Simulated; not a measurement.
Consider armchair BAs nanoribbon (N = 5, H edges).

The structure is that after relaxation.

The cell holds 14 atoms: 5 B, 5 As and 4 H. Cell: a = 16.388 Å, b = 7.000 Å, c = 6.122 Å, α = 90.0°, β = 90.0°, γ = 90.0°. Vacuum lies along a and b. The structure's axis is c.

```xyz
14
Lattice="16.3880 0.0000 0.0000 0.0000 7.0000 0.0000 0.0000 0.0000 6.1223" Properties=species:S:1:pos:R:3
B     4.8612    3.5000    0.0363
B     8.1940    3.5000    0.0234
B    11.5268    3.5000    0.0363
As    4.9446    3.5000    1.9681
As    8.1940    3.5000    2.0437
As   11.4434    3.5000    1.9681
H     3.6103    3.5000    2.6617
H    12.7777    3.5000    2.6617
B     6.5255    3.5000    3.1052
B     9.8625    3.5000    3.1052
As    6.5124    3.5000    5.1170
As    9.8756    3.5000    5.1170
H     3.7817    3.5000    5.6477
H    12.6063    3.5000    5.6477
```

Level of theory: DFT PBE, plane waves, PAW; relaxation at a fixed period. Run with stretch 1.04, cutoff 420 eV, 1×1×10 k-mesh, Fermi-Dirac occupations, smearing width 0.05 eV, PAW set soft 2. Values taken over the cell's volume include its vacuum.

Q: What does the calculation give for the electronic bands?

The 94 valence electrons fill 47 bands exactly, which allows a gap. On this path the gap is direct, 0.92 eV, with the valence top at Γ and the conduction bottom at Γ.

Electronic bands along the path, in eV, zero at the Fermi level:

```tsv
point	band 44	band 45	band 46	band 47	band 48	band 49	band 50	band 51
Γ	-2.61	-1.51	-1.21	-0.46	0.46	0.86	1.85	2.58
halfway	-2.70	-1.98	-1.43	-1.21	1.24	1.59	1.91	2.41
Z	-2.87	-2.25	-1.96	-1.38	1.40	2.09	2.09	2.24
```

The run (relaxation of atoms and bands, PBE, B5As5H4, 14 atoms, k-mesh 1×1×10, cutoff 420 eV) took 77 s on 4 threads of Arm Neoverse V1, shared host.

[Logs are printed without paths, hosts, clocks, repeated set-up lines and the standing remarks that a program may print on its own settings, such as how far it seeks lower states.]

[Hosts, paths, dates, database ids (printed as entryN), source tags and the programs' standing remarks are cut or masked in the printed files.]
